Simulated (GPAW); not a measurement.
# Calculated records

**1T-NbTe2 monolayer: work function by functional and basis**

The cell holds 3 atoms: 2 Te and 1 Nb. Cell: a = 3.647 Å, b = 3.647 Å, c = 17.719 Å, α = 90.0°, β = 90.0°, γ = 120.0°. Vacuum lies along c.

| Quantity | Value |
| --- | --- |
| method | GPAW, PAW setups; slab in vacuum (and 2 further levels or steps) |
| program | GPAW 26.7.0 |
| settings of one run | mode pw, cutoff 400 eV, PBE, k mesh (9, 9), fermi-dirac smearing, smearing width 0.05 eV, nbands 160, dipole on, probe 4.8 Å, vac 7 Å |
| cost | 9 runs, 7.1 min in all on 1 thread of Intel Xeon Platinum 8375C at 2.90GHz (Ice Lake), shared host (the runs of this entry) |
| notes | The cell holds an odd number of electrons, so without spin polarisation it must come out metallic and without a moment, whatever its true state. The layer’s cell and atoms come from the relaxation; spin-orbit coupling and temperature are left out. |
| work function, both faces | 4.61 eV |
| dipole along the normal | -6.6e-4 e Å, near the numerical noise |

With plane waves and PBE the work function is 4.61 eV on the upper face and 4.60 eV on the lower. Over the sound runs of the table the upper face's work function spans 4.500 (RPBE) to 4.946 eV (vdW-DF2).

[Hosts, paths, dates, database ids (printed as entryN), source tags and the programs' standing remarks are cut or masked in the printed files.]
